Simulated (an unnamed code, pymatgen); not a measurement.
**From a powder pattern to the unit cell**

Radiation: neutrons of λ = 1.909 Å. One phase. It contains Se, Cr and S.

Calculated pattern (pymatgen): kinematic powder neutron diffraction, constant wavelength, bound coherent scattering lengths of natural elements, Lorentz factor 1/(sin² θ cos θ), nuclear scattering alone, no thermal factor. In this Laue class inequivalent planes fall at the same angle; a line is named by one strong member, which may differ between radiations. Listed are all lines between 10° and 95°.

2θ in degrees (relative intensity): 15.276 (100), 30.832 (17), 41.614 (69), 42.620 (17), 46.468 (50), 46.998 (7.1), 49.200 (43), 55.999 (70), 59.978 (71), 64.233 (15), 68.961 (5.6), 73.945 (17), 75.244 (62), 77.328 (34), 83.296 (16), 83.490 (21), 84.944 (20), 89.866 (23), 90.541 (6.0), 91.023 (17), 93.241 (20), 93.628 (17)

**Task.** Index the lines, give the cell and say what the absences tell of the space group.

A cell with hexagonal axes accounts for every line: 1/d² = 4(h² + hk + k²)/(3a²) + l²/c². Least squares over the listed lines gives 4/(3a²) = 0.136342 and 1/c² = 0.002154 Å⁻².

| 2θ (°) | 1/d² obs | hkl | 1/d² calc |
| --- | --- | --- | --- |
| 15.276 | 0.01939 | 003 | 0.01939 |
| 30.832 | 0.07756 | 006 | 0.07756 |
| 41.614 | 0.13850 | 101 | 0.13850 |
| 42.620 | 0.14496 | 012 | 0.14496 |
| 46.468 | 0.17081 | 104 | 0.17081 |
| 46.998 | 0.17451 | 009 | 0.17451 |
| 49.200 | 0.19020 | 015 | 0.19020 |
| 55.999 | 0.24191 | 107 | 0.24191 |
| 59.978 | 0.27422 | 018 | 0.27422 |
| 64.233 | 0.31023 | 0 0 12 | 0.31023 |
| 68.961 | 0.35178 | 1 0 10 | 0.35178 |
| 73.945 | 0.39703 | 0 1 11 | 0.39702 |
| 75.244 | 0.40902 | 110 | 0.40903 |
| 77.328 | 0.42841 | 113 | 0.42841 |
| 83.296 | 0.48474 | 0 0 15 | 0.48474 |
| 83.490 | 0.48658 | 116 | 0.48658 |
| 84.944 | 0.50044 | 1 0 13 | 0.50044 |
| 89.866 | 0.54752 | 021 | 0.54752 |
| 90.541 | 0.55399 | 202 | 0.55398 |
| 91.023 | 0.55860 | 0 1 14 | 0.55860 |
| 93.241 | 0.57983 | 024 | 0.57984 |
| 93.628 | 0.58353 | 119 | 0.58353 |

Cell: a = 3.1272 Å, c = 21.5445 Å; volume 182.5 Å³.

All indices obey -h+k+l=3n, so the lattice is rhombohedrally centred (R). The space group sets no further condition on zones or rows. Absences alone leave R3, R-3, R32, R3m and R-3m; intensities must choose among them.

The lines alone don't give the cell's content. In the model, 3 formula units of CrSeS fill the cell, 20.3 Å³ a site, density 4.45 g/cm³.

The structure behind the pattern is CrSeS in R3m (no. 160):

| site | atom | x | y | z |
| --- | --- | --- | --- | --- |
| 3a | Se | 0 | 0 | 0.2621 |
| 3a | Cr | 0 | 0 | 0.0037 |
| 3a | S | 1/3 | 2/3 | 0.0698 |

The structure is made up (other elements in a known structure type) and was relaxed with DFT (PBE) in that symmetry; it need not be stable.

What the underlying runs cost (CrSeS), all on 4 threads of Arm Neoverse V1, shared host:

| program | run | level | atoms | k-mesh | cutoff | wall time |
| --- | --- | --- | --- | --- | --- | --- |
| pymatgen | neutron powder pattern | – | – | – | – | 1.2 s |
| unnamed code | cell relaxation | PBE, spin-polarised | 3 | 9×9×9 | 420 eV | 2.1 min |

[A formula made up here can match a known compound.]
